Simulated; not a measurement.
# A vacancy of N at several sites of random wurtzite alloy of AlN and GaN (72 atoms), part 2 of 3

Aim: make a vacancy of N at several sites of random wurtzite alloy of AlN and GaN (72 atoms), relax each, and compare their energies.

Kohn-Sham DFT, PBE, PAW (set soft_2), plane waves.

The cell: 18 Ga, 36 N and 18 Al. Sampling is at Γ alone, for a cell whose shortest periodic width is 8 Å.

So far. Step 2 (Single point at the start): The r.m.s. force at the start is 0.59 eV/Å. Step 3 (Relaxation): The relaxation converged after 4 steps, 1.64 eV below its start, with a largest force component of 0.044 eV/Å.

### 4. Single point at the relaxed geometry

One more single point at the end of the walk gives the fuller output and checks the residual forces.

input.yaml reads:

```yaml
crystal:
  lattice:
    - [9.4515, 0.0, 0.0]
    - [-4.72575, 8.18524, 0.0]
    - [0.0, 0.0, 10.167]
  atoms:
    - { symbol: Ga, position: [0.00258, 0.00256, 0.00022] }
    - { symbol: "N", position: [0.11478, 0.22908, 0.06098] }
    - { symbol: Al, position: [0.11357, 0.22455, 0.2479] }
    - { symbol: "N", position: [0.00668, 0.00457, 0.30505] }
    - { symbol: Ga, position: [0.00108, 0.00206, 0.49798] }
    - { symbol: "N", position: [0.11191, 0.22351, 0.56697] }
    [... 60 atom lines left out ...]
    - { symbol: Ga, position: [0.77751, 0.88701, 0.25027] }
    - { symbol: "N", position: [0.6634, 0.66054, 0.31334] }
    - { symbol: Al, position: [0.66512, 0.66521, 0.50069] }
    - { symbol: "N", position: [0.77567, 0.88409, 0.55565] }
    - { symbol: Ga, position: [0.77809, 0.88817, 0.74784] }
    - { symbol: "N", position: [0.66322, 0.66123, 0.80643] }
kpoints:
  mp_grid: { grid: [1, 1, 1] }
hamiltonian:
  xc: pbe
scf:
  occupations: { method: fermi_dirac, width: 0.025 }
output:
  forces: true
  stress: true
  populations: true
  dos:
    method: { smearing: { sigma: 0.1 } }
    de: 0.1
    projected: { site_lists: { Al: [Al], Ga: [Ga], "N": ["N"] } }
  eigenvalues: true
  write_density: true
  write_potential: true
  volumetric_format: npy
  elf: true
```

Launch:

```sh
$ dft run input.yaml --threads 4 --pin off --max-ram 8192MiB --backend cpu --events-out ev --progress --plain --runs-dir out
```

Numbers of over 12 decimals in the logs are rounded to 6 here.

Output:

```text
[...]
Crystal: 72 atoms, lattice volume = 786.548 Å³
Basis set: ecut = 420 eV, 15357 PW (Γ), exchange–correlation on 128×128×144 points (8 copies of the dense FFT grid, shifted against one another)
Bands: 306, of which v1, the nominal top of the filled ones, is band 234 counted from 1 (233 counted from 0)
Symmetry: 1 space group operations
[...]
k-points: 1
[...]
SCF iter   1: F=—  HF=-91654.096639 eV  |F-HF|=—  |Δ(HF+E_count)|=         —  Δρ=4.82e-3  dr2=1.80e-1  ethr=1.77e-3  ⟨swp⟩=6.0  Hψ=1206  notcnv=0  defer=10
[...]
SCF iter   8: F=-91654.057986 eV  HF=-91654.057986 eV  |F-HF|=1.46e-8  |Δ(HF+E_count)|=   2.65e-7  Δρ=2.73e-6  dr2=6.14e-8  ethr=2.14e-11  ⟨swp⟩=17.0  Hψ=2675  notcnv=0
SCF 1 converged in 8 iterations: F = -91654.057986 eV  dr2 = 6.14e-8
[...]
SCF converged after 8 iterations
Free energy (F): -91654.057986 eV
[...]
Internal energy: -91654.057986 eV  (E = F + TS)
E sigma→0 (E₀):  -91654.057986 eV
Fermi energy:    10.012339 eV
[...]
--- Forces (eV/Å), atoms counted from 1 ---
  atom   1  Ga     0.01808995     0.02313512     0.01282764
  atom   2  N     -0.01783787    -0.02565804    -0.00893265
  atom   3  Al     0.01294579     0.01569750    -0.00505934
  atom   4  N     -0.00185020    -0.00668165     0.00523583
  atom   5  Ga    -0.00727092     0.03091784     0.00155417
  atom   6  N     -0.00752800    -0.02386219     0.00342540
  atom   7  Al     0.01435662     0.01942318     0.02236980
  atom   8  N     -0.01544867    -0.02027819    -0.00631395
  atom   9  Al     0.00876750    -0.00231294     0.00328660
  atom  10  N     -0.02500899     0.01276505    -0.02202655
  atom  11  Al     0.00564346     0.00773974    -0.00081297
  atom  12  N      0.00199580    -0.01473923     0.02874862
  atom  13  Ga     0.01300007    -0.01524272    -0.00817919
  atom  14  N     -0.02076421     0.01330319    -0.00260050
[...]
atom  71  Ga    -0.00013579    -0.01087205    -0.00022133
  atom  72  N      0.00586341     0.02537802     0.02014007
  max |Σ_I F_I| component: 8.23e-5 eV/Å
--- Stress (GPa, compression-positive) ---
        5.315478       0.008078       0.003584
        0.008078       5.281995      -0.003925
        0.003584      -0.003948       4.039716
  P = ⅓ Tr σ = 4.8791 GPa (48.791 kbar)
--- Band table (eV) ---
[...]
--- Löwdin populations: 72 sites ---
  site symbol       q [e]
     0     Ga     12.2260
     1      N      5.9752
     2     Al      1.8721
[...]
71      N      5.9015
  spilling = 0.003915 (of n_electrons = 468.000000)
```

It took 11 s on 4 threads of Arm Neoverse V1, shared host; peak memory 1.1 GiB; 43 s of CPU time.

Numbers from this run:

| Quantity | Value |
| --- | --- |
| free energy | -91654.0580 eV |
| free energy per atom | -1272.9730 eV/atom |
| SCF cycles | 8 |
| pressure | 4.879 GPa |
| r.m.s. force component | 0.01501 eV/Å |
| longest force | 0.04579 eV/Å |
| Fermi energy | 10.01 eV |
| gap (highest filled to lowest empty level) | 2.927 eV |
| spilling of the projection | 0.003915 |

Löwdin charges by element (they lack the spilled electrons, 0.025 e an atom on average):

| element | coordination | atoms | mean charge (e) | spread | least | most |
| --- | --- | --- | --- | --- | --- | --- |
| Al | all | 18 | 1.13 | 0.0044 | 1.12 | 1.13 |
| Ga | all | 18 | 0.774 | 0.0064 | 0.762 | 0.786 |
| N | all | 36 | -0.9 | 0.0766 | -1.04 | -0.753 |

Charge against the make-up of the first shell:

| Ga neighbours of N | atoms | mean charge (e) |
| --- | --- | --- |
| 0 | 3 | -1.04 |
| 1 | 8 | -0.971 |
| 2 | 15 | -0.901 |
| 3 | 6 | -0.83 |
| 4 | 4 | -0.755 |

Density of states as counts of states in windows of 1 eV (from the Fermi level), total and the larger projections:

| from (eV) | to (eV) | total | N p | Ga p | Al p | Ga s | N s | Ga d |
| --- | --- | --- | --- | --- | --- | --- | --- | --- |
| -18 | -17 | 1.5 | 0.0 | 0.0 | 0.0 | 0.4 | 0.7 | 0.0 |
| -17 | -16 | 23.4 | 0.1 | 2.8 | 1.3 | 1.5 | 9.8 | 6.9 |
| -16 | -15 | 41.6 | 0.3 | 2.3 | 3.9 | 0.9 | 16.1 | 17.2 |
| -15 | -14 | 140.4 | 1.9 | 0.7 | 2.1 | 0.5 | 5.0 | 129.6 |
| -14 | -13 | 35.7 | 0.6 | 2.6 | 2.2 | 0.7 | 10.1 | 19.0 |
| -13 | -12 | 9.4 | 0.1 | 1.0 | 0.3 | 0.1 | 3.3 | 4.5 |
| -12 | -9 | 0.0 | 0.0 | 0.0 | 0.0 | 0.0 | 0.0 | 0.0 |
| -9 | -8 | 1.4 | 0.8 | 0.2 | 0.2 | 0.3 | 0.0 | 0.0 |
| -8 | -7 | 9.8 | 5.5 | 0.4 | 0.3 | 3.0 | 0.3 | 0.1 |
| -7 | -6 | 50.5 | 30.0 | 4.4 | 4.0 | 5.3 | 2.6 | 0.5 |
| -6 | -5 | 24.1 | 15.5 | 2.3 | 2.1 | 1.1 | 1.2 | 0.2 |
| -5 | -4 | 17.8 | 12.8 | 1.4 | 1.2 | 0.4 | 0.8 | 0.2 |
| -4 | -3 | 41.9 | 33.5 | 3.4 | 3.3 | 0.3 | 0.4 | 0.4 |
| -3 | -2 | 56.8 | 48.7 | 4.0 | 2.7 | 0.1 | 0.0 | 0.7 |
| -2 | -1 | 13.7 | 12.5 | 0.5 | 0.1 | 0.0 | 0.0 | 0.3 |
| -1 | 1 | 0.0 | 0.0 | 0.0 | 0.0 | 0.0 | 0.0 | 0.0 |
| 1 | 2 | 2.0 | 0.1 | 0.0 | 0.0 | 0.6 | 0.9 | 0.0 |
| 2 | 3 | 0.0 | 0.0 | 0.0 | 0.0 | 0.0 | 0.0 | 0.0 |
| 3 | 4 | 28.0 | 3.1 | 6.0 | 6.2 | 3.7 | 5.6 | 0.0 |
| 4 | 5 | 27.9 | 2.8 | 6.5 | 6.1 | 2.9 | 5.4 | 0.0 |

The levels nearest the highest filled one (over half full), pooled over k-points and spins:

| level less the highest filled one (eV) | occupation |
| --- | --- |
| -0.535 | 2 |
| -0.369 | 2 |
| -0.317 | 2 |
| -0.0524 | 2 |
| -0.0046 | 2 |
| 0 | 2 |
| 2.93 | 0 |
| 4.97 | 0 |
| 5.01 | 0 |
| 5.01 | 0 |
| 5.04 | 0 |
| 5.13 | 0 |

Electrostatic potential energy in the ac plane at fractional y = 0.000, with atoms of Ga and N and Al within 0.2 Å of it. With pseudopotentials it is smooth inside the atoms' cores, unlike the true potential.

Ten even steps from '_' (-40 eV) to '@' (12 eV), each cell a mean:
```
++++**@@@@@@%%**####**##@@@@@@%%++++++++**@@@@@@%%++++
****%%@@@@@@@@%%##**##%%@@@@@@@@##******%%@@@@@@@@##**
##%%@@@@@@@@@@@@##**%%@@@@@@@@@@@@####%%@@@@@@@@@@@@%%
..==%%@@@@@@@@##..__--%%@@@@@@@@##::..==@@@@@@@@@@##::
__::%%@@%%%%@@**____::%%@@%%%%@@++____::%%@@%%%%@@++__
--**%%%%####%%%%++==##@@%%####%%%%==--**%%%%####%%%%==
@@@@@@%%##%%@@@@@@@@@@@@%%##%%@@@@@@@@@@@@%%##%%@@@@@@
@@@@@@@@@@@@@@@@@@@@@@@@@@@@@@@@@@@@@@@@@@@@@@@@@@@@@@
@@@@@@@@@@@@@@@@@@@@@@@@@@@@@@@@@@@@@@@@@@@@@@@@@@@@@@
##%%@@@@@@@@@@@@%%##%%@@@@@@@@@@@@%%##%%@@@@@@@@@@@@%%
++++##@@@@@@%%**++++++##@@@@@@%%**++++++##@@@@@@%%**++
++++**%%@@@@##++++++++**%%@@@@##++++++++**%%@@@@##++++
++++**@@@@@@%%++++++++**@@@@@@%%++++++++**@@@@@@%%++++
++**%%@@@@@@@@##**++**%%@@@@@@@@##**++**%%@@@@@@@@##**
##%%@@@@@@@@@@@@%%##%%@@@@@@@@@@@@%%##%%@@@@@@@@@@@@%%
..==%%@@@@@@@@##--..++@@@@@@@@@@##::..++@@@@@@@@@@%%--
__..##@@%%%%@@++____..%%@@%%%%@@++____::%%@@%%%%@@**__
::++%%%%####%%##--::++%%%%##%%%%##--::**@@%%####%%%%==
@@@@@@%%##%%@@@@@@@@@@@@%%%%%%@@@@@@@@@@@@%%%%%%@@@@@@
@@@@@@@@@@@@@@@@@@@@@@@@@@@@@@@@@@@@@@@@@@@@@@@@@@@@@@
@@@@@@@@@@@@@@@@@@@@@@@@@@@@@@@@@@@@@@@@@@@@@@@@@@@@@@
##%%@@@@@@@@@@%%####%%@@@@@@@@@@%%####%%@@@@@@@@@@%%##
++++##@@@@@@%%##******##@@@@@@%%**++++++##@@@@@@%%**++
++++**%%@@@@%%**%%%%##**%%@@@@##++++++++**%%@@@@##++++
```
Columns run along a (9.5 Å; values clipped at the 3rd and 97th percentile), rows up along c (10.2 Å). Atoms in or near the plane, at fractional coordinates: Ga at (0.00, 0.00), N at (0.01, 0.31), Ga at (0.00, 0.50), N at (0.00, 0.81), Al at (0.33, 0.00), N at (0.33, 0.30), Ga at (0.33, 0.50), N at (0.34, 0.82), Ga at (0.67, 0.00), N at (0.66, 0.31), Ga at (0.67, 0.50), N at (0.67, 0.81).

Valence density in the ac plane at fractional y = 0.000, with atoms of Ga and N and Al within 0.2 Å of it. It is the smooth field of the valence electrons, not physical close to the nuclei.

Ten steps, logarithmic in the rise over the least value, from '0' (0 e/Å³) to '9' (36 e/Å³), each cell a mean:
```
852000000000000137852000137
321000001110000012321000012
221000013321000012321000012
432000134442100124432000124
542111134542101134542101134
432111123331111123432111123
111111011110011011111011111
000000000000000000000000000
000000000000000000000000000
110111101100111001100011001
531111124531111124531111124
962111148962111148962111148
852000137862000137852000137
321000013321000013321000013
221000012221000012221000012
432000124432000134431000124
543100135542100235542101134
432100124432100124432111123
211000011211000011111011011
000000000000000000000000000
000000000000000000000000000
110111100000111101110111001
531111100001111124531111124
972111100000111148962111148
```
Columns run along a (9.5 Å), rows up along c (10.2 Å). Atoms in or near the plane, at fractional coordinates: Ga at (0.00, 0.00), N at (0.01, 0.31), Ga at (0.00, 0.50), N at (0.00, 0.81), Al at (0.33, 0.00), N at (0.33, 0.30), Ga at (0.33, 0.50), N at (0.34, 0.82), Ga at (0.67, 0.00), N at (0.66, 0.31), Ga at (0.67, 0.50), N at (0.67, 0.81).

Filled and empty levels are parted by 2.93 eV at Γ alone; the mesh holds the band edges only if they fold onto it, so the gap at this level can be narrower or closed, while semilocal functionals tend to narrow gaps against experiment. Mean Löwdin charges: Al +1.13, Ga +0.77, N -0.90 e (they miss 0.39 % of the electrons, so they add up to more than the cell's charge). The charge on N changes by +0.071 e for each Ga neighbour that takes the place of another kind, on average. The largest share in the top eV of filled states is N p (92 % of the projected weight), and in the lowest eV of empty states N s (47 % of the projected weight).

### 5. Vacancy of N, site N28

The site has 4 bonded neighbours (Al3Ga) at 1.92 Å on average, by cutoffs that count no bonds between two metal atoms or like ions. The change is made in the relaxed cell and the atoms are relaxed again, with spin allowed.

input.yaml reads:

```yaml
crystal:
  lattice:
    - [9.4515, 0.0, 0.0]
    - [-4.72575, 8.18524, 0.0]
    - [0.0, 0.0, 10.167]
  atoms:
    [... atom lines 1 to 24 left out ...]
    - { symbol: Al, position: [0.33416, 0.00182, 0.00299] }
    - { symbol: "N", position: [0.44451, 0.22329, 0.05908] }
    - { symbol: Al, position: [0.44366, 0.22306, 0.24718], spin: 0.6 }
    - { symbol: Ga, position: [0.33438, 0.00162, 0.49689], spin: 0.6 }
    - { symbol: "N", position: [0.44377, 0.22223, 0.56782] }
    - { symbol: Al, position: [0.44418, 0.22415, 0.75493] }
    - { symbol: "N", position: [0.33625, 0.00583, 0.81637] }
    [... atom lines 32 to 71 left out ...]
magnetization:
  spin_polarized: true
kpoints:
  mp_grid: { grid: [1, 1, 1] }
hamiltonian:
  xc: pbe
scf:
  occupations: { method: fermi_dirac, width: 0.025 }
  lower_state_search: "off"
output:
  forces: true
  eigenvalues: true
relax:
  f_tol: 0.05
  max_steps: 90
```

Output:

```text
[...]
Crystal: 71 atoms, lattice volume = 786.548 Å³
Basis set: ecut = 420 eV, 15357 PW (Γ), exchange–correlation on 128×128×144 points (8 copies of the dense FFT grid, shifted against one another)
Bands: 304, of which v1, the nominal top of the filled ones, is band 232 counted from 1 (231 counted from 0)
Symmetry: 1 space group operations
[...]
k-points: 1
[...]
Starting moments: Σ|m| = 2.4 μB on 4 of 71 sites
[...]
SCF iter   1: F=—  HF=-91302.197008 eV  |F-HF|=—  |Δ(HF+E_count)|=         —  Δρ=6.30e-2 (↑6.13e-2 ↓6.30e-2)  dr2=1.27e2  dr2_m=8.14e-1  M=0.429 μB ∫|m|=0.653 μB  β_m=0.30  ethr=3.10e-3  ⟨swp⟩=6.0  Hψ=2377  notcnv=0  defer=1
[...]
spin=Collinear: Kerker preconditioning applied to the charge; magnetization (m = ρ↑ − ρ↓) channel mixes plain (no charge-response kernel on spin).
SCF iter   2: F=—  HF=-91278.508789 eV  |F-HF|=—  |Δ(HF+E_count)|=    2.37e1  Δρ=3.81e-2 (↑3.70e-2 ↓3.81e-2)  dr2=4.69e1  dr2_m=4.12e-1  M=0.705 μB ∫|m|=0.841 μB  β_m=0.30  ethr=3.10e-3  ⟨swp⟩=2.0  Hψ=948  notcnv=0  defer=134
[...]
spin=Collinear: Resta preconditioning applied to the charge; magnetization (m = ρ↑ − ρ↓) channel mixes plain (no charge-response kernel on spin).
SCF iter   3: F=—  HF=-91266.168606 eV  |F-HF|=—  |Δ(HF+E_count)|=    1.23e1  Δρ=1.72e-2 (↑1.68e-2 ↓1.72e-2)  dr2=5.63e0  dr2_m=2.24e-1  M=0.947 μB ∫|m|=1.074 μB  β_m=0.30  ethr=3.10e-3  ⟨swp⟩=5.0  Hψ=960  notcnv=0  defer=134
[...]
SCF iter   7: F=—  HF=-91265.435252 eV  |F-HF|=—  |Δ(HF+E_count)|=   4.12e-2  Δρ=1.62e-3 (↑1.62e-3 ↓1.53e-3)  dr2=6.27e-3  dr2_m=1.64e-2  M=0.884 μB ∫|m|=0.974 μB  β_m=0.30  ethr=1.31e-5  ⟨swp⟩=2.0  Hψ=960  notcnv=0  defer=126
[...]
spin-set hold released at iteration 7 (site moments contracting): the magnetisation degrees of freedom join the quasi-Newton model from the next iteration; the mixer history was flushed
SCF iter   8: F=—  HF=-91265.441260 eV  |F-HF|=—  |Δ(HF+E_count)|=   6.01e-3  Δρ=1.29e-3 (↑1.29e-3 ↓1.12e-3)  dr2=3.60e-3  dr2_m=9.84e-3  M=0.919 μB ∫|m|=1.010 μB  β_m=0.65  ethr=1.35e-6  ⟨swp⟩=2.0  Hψ=765  notcnv=0  defer=126
[...]
SCF iter  12: F=-91265.453710 eV  HF=-91265.453714 eV  |F-HF|=3.65e-6  |Δ(HF+E_count)|=   1.27e-5  Δρ=1.16e-5 (↑1.16e-5 ↓1.02e-5)  dr2=6.09e-6  dr2_m=8.97e-8  M=0.935 μB ∫|m|=1.045 μB  ethr=1.35e-8  ⟨swp⟩=13.0  Hψ=3521  notcnv=0
SCF 1 converged in 12 iterations: F = -91265.453710 eV  dr2 = 6.09e-6
[...]
relax step   1: F+E_penalty+E_count = -91265.45371016 eV  Δ(F+E_penalty+E_count) = +0.000e0 eV  max|allowed force component| = 7.270e-1 eV/Å  Δτ_max = 0.0000 Å  (12 SCF iters, dr2 threshold 6.25e-5 eV, accepted)
[...]
relax step   2: F+E_penalty+E_count = -91265.55323279 eV  Δ(F+E_penalty+E_count) = -9.952e-2 eV  max|allowed force component| = 3.858e-1 eV/Å  Δτ_max = 0.0427 Å  (6 SCF iters, dr2 threshold 3.30e-5 eV, accepted)
[...]
relax step   3: F+E_penalty+E_count = -91265.58320238 eV  Δ(F+E_penalty+E_count) = -2.997e-2 eV  max|allowed force component| = 1.609e-1 eV/Å  Δτ_max = 0.0489 Å  (7 SCF iters, dr2 threshold 9.30e-6 eV, accepted)
[...]
relax step   4: F+E_penalty+E_count = -91265.59081655 eV  Δ(F+E_penalty+E_count) = -7.614e-3 eV  max|allowed force component| = 7.748e-2 eV/Å  Δτ_max = 0.0131 Å  (5 SCF iters, dr2 threshold 4.50e-6 eV, accepted)
[...]
relax step   5: F+E_penalty+E_count = -91265.59357895 eV  Δ(F+E_penalty+E_count) = -2.762e-3 eV  max|allowed force component| = 8.668e-2 eV/Å  Δτ_max = 0.0273 Å  (9 SCF iters, accepted)
[...]
relax step   6: F+E_penalty+E_count = -91265.59770767 eV  Δ(F+E_penalty+E_count) = -4.129e-3 eV  max|allowed force component| = 6.313e-2 eV/Å  Δτ_max = 0.0217 Å  (9 SCF iters, accepted)
[...]
relax step   7: F+E_penalty+E_count = -91265.59994885 eV  Δ(F+E_penalty+E_count) = -2.241e-3 eV  max|allowed force component| = 3.592e-2 eV/Å  Δτ_max = 0.0198 Å  (9 SCF iters, accepted)
SCF converged after 9 iterations
Magnetization: 1.0000 μB (232.0000 up, 231.0000 down)
Absolute magnetization: 1.1046 μB (∫|ρ↑−ρ↓|, with the PAW one-centre terms)
[...]
Per-site moments (μB) at R_I (Å): [(0.00249399, 0.799025), (0.000176584, 0.780138), (0.000223725, 0.780466), (-0.000345506, 0.781366), (4.6120987995958225e-5, 0.794265), [...]
Free energy (F): -91265.599949 eV
[...]
Internal energy: -91265.599925 eV  (E = F + TS)
E sigma→0 (E₀):  -91265.599937 eV
Entropy (-TS):   -0.000024 eV (-0.000 meV/atom)
Fermi energy:    11.338682 eV
[...]
--- Forces (eV/Å), atoms counted from 1 ---
  atom   1  Ga     0.00516017    -0.01105587     0.02056747
  atom   2  N      0.00021224     0.00450262    -0.00283721
  atom   3  Al    -0.00480403    -0.00790869    -0.00263844
  atom   4  N     -0.01363244     0.01876887     0.00926361
  atom   5  Ga     0.00413638    -0.00670017    -0.00499713
  atom   6  N     -0.00029231     0.00414601     0.00548626
  atom   7  Al    -0.00143374    -0.00147070    -0.00117703
  atom   8  N      0.00573795    -0.00362646    -0.00814416
  atom   9  Al     0.00052399     0.00033841     0.00383858
  atom  10  N     -0.00059335    -0.00290077    -0.00193580
  atom  11  Al     0.00237156     0.00017441    -0.00528069
  atom  12  N     -0.00368804    -0.00500481     0.00572896
  atom  13  Ga    -0.00035106    -0.00187015    -0.00154651
  atom  14  N     -0.00280138     0.00012555    -0.00008172
[...]
atom  70  Ga     0.00040072     0.00176639    -0.00017288
  atom  71  N      0.00161658    -0.00400390    -0.00831866
  max |Σ_I F_I| component: 1.38e-4 eV/Å
--- Band table (eV) ---
[...]
--- Relaxed structure (7 steps of the walk, 7 accepted, 0 SCFs on fresh bases) ---
  F+E_penalty+E_count = -91265.59994885 eV   max|allowed force component| = 3.592e-2 eV/Å
  atoms:
    - { symbol: Ga, position: [0.000916788, 0.0021082, -0.00191286] }
    - { symbol: N, position: [0.113600, 0.227665, 0.061339] }
    - { symbol: Al, position: [0.113189, 0.222893, 0.247827] }
    - { symbol: N, position: [0.010181, 0.00247997, 0.304204] }
[...]
- { symbol: N, position: [0.663509, 0.661817, 0.806295] }
```

It took 2 min on 4 threads; peak memory 1.6 GiB; 7.8 min of CPU time.

The relaxation converged after 7 steps, 0.146 eV below its start, with a largest force component of 0.036 eV/Å.

The surroundings of the place of the removed atom, after relaxation: 10 atoms, nearest first, with positions taken from that point. Atoms keep their numbers of the cell before the removal, where the removed atom was number 28.

| atom | x | y | z | distance (Å) | bonds |
| --- | --- | --- | --- | --- | --- |
| Al27 | -0.01 | 1.78 | -0.51 | 1.85 | 3 |
| Ga29 | 0.01 | 0.10 | 1.89 | 1.89 | 3 |
| Al43 | 1.52 | -0.97 | -0.59 | 1.90 | 3 |
| Al19 | -1.53 | -0.96 | -0.61 | 1.91 | 3 |
| N26 | 0.00 | 1.79 | -2.44 | 3.02 | 4 |
| Al25 | 0.00 | -0.02 | -3.03 | 3.03 | 4 |
| N42 | 1.56 | -0.93 | -2.47 | 3.06 | 4 |
| N4 | -3.06 | 0.01 | 0.01 | 3.06 | 4 |
| N52 | 3.06 | -0.03 | 0.02 | 3.07 | 4 |
| N18 | -1.56 | -0.93 | -2.49 | 3.08 | 4 |

The column of bonds counts only the pairs N-Al within 2.33 Å, N-Ga within 2.38 Å; other neighbours, such as metal atoms beside each other in a compound, aren't counted, and periodic images can show an atom twice.

The largest move is 0.13 Å, by Ga29.

### 6. Vacancy of N, site N54

The site has 4 bonded neighbours (Ga4) at 1.94 Å on average. 

Input and log are left out; they have the form of those shown for this kind of step.

Run time: 99 s. Hardware: 4 threads of Arm Neoverse V1, shared host; peak memory 1.6 GiB.

The relaxation converged after 6 steps, 0.259 eV below its start, with a largest force component of 0.043 eV/Å.

(Part 2 of 3 ends here.)

[Logs are printed without paths, hosts, clocks, repeated set-up lines and the standing remarks that a program may print on its own settings, such as how far it seeks lower states.]

[Hosts, paths, dates, database ids (printed as entryN), source tags and the programs' standing remarks are cut or masked in the printed files.]
